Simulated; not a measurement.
# Calculated records

```json
{"subject": "(AlAs)3(ZnSe)1 [001] superlattice, started as zinc blende: phonons and vibrational spectra", "lattice_ang": [[2.8672, 2.8672, -0.0], [-2.8758, 2.8758, -0.0], [0.0, -0.0, 11.454]], "atoms": [["Al", 0.0, 1.0, 0.0044], ["Al", 0.5, 0.5, 0.2529], ["Al", 1.0, 1.0, 0.5023], ["As", 0.5, 0.0, 0.1258], ["As", 0.0, 0.5, 0.3753], ["As", 0.5, 0.0, 0.6243], ["Se", 0.0, 0.5, 0.879], ["Zn", 0.5, 0.5, 0.7359]], "method": "DFT PBE, scalar-relativistic, plane waves, PAW", "program": "unnamed code", "settings_of_one_run": "cutoff 420 eV, 8×8×2 k-mesh, fixed occupations", "cost": "4 runs, 24 min in all on 4 threads of Intel Xeon Platinum 8375C at 2.90GHz (Ice Lake), shared host (the runs of this entry)", "notes": "The structure was built from a prototype and need not be the compound’s stable phase. The program’s warnings: field response mesh resolution. With the field response the log warns that the k mesh is coarse for the force constants too, so the frequencies may not be converged. In this run the field response is not settled by the k meshes in reach, so its dielectric tensor, Born charges and longitudinal modes are rough. The program warns that the Raman tensors are not converged in the k mesh, so the intensities are rough. The starting cell was built on a prototype and not taken from a measurement, so the phase need not exist. With the macroscopic field of the longitudinal modes the top of the zone-centre spectrum lies at 380 cm⁻¹, against 378 cm⁻¹ without it. Averaged over orientations, the strongest Raman line at 532 nm and 300 K is at 191 cm⁻¹, among the modes without the field; their longitudinal partners can be Raman active too. The tensors are the static, non-resonant ones, while 532 nm light (2.33 eV) lies above the computed gap. These are harmonic frequencies at zero temperature: anharmonic shifts, linewidths and thermal expansion are left out.", "results": {"space_group_after_relaxation_within_0p01_a": "Pmm2", "volume_per_atom": "23.6 Å³", "gap_on_the_k_mesh": "0.956 eV", "highest_optical_mode_at_the_zone_centre_no_lo_to_term": "378 cm⁻¹", "top_of_the_zone_centre_spectrum_with_the_field": "380 cm⁻¹", "lowest_optical_zone_centre_mode": "61.7 cm⁻¹", "mean_high_frequency_dielectric_constant": "9.26", "mean_static_dielectric_constant": "11.9", "largest_born_charge_third_of_the_trace": "2.43 e", "imaginary_modes_at_gamma_the_only_wavevector_solved": "none"}}
```

[Logs are printed without paths, hosts, clocks, repeated set-up lines and the standing remarks that a program may print on its own settings, such as how far it seeks lower states.]

[Hosts, paths, dates, database ids (printed as entryN), source tags and the programs' standing remarks are cut or masked in the printed files.]
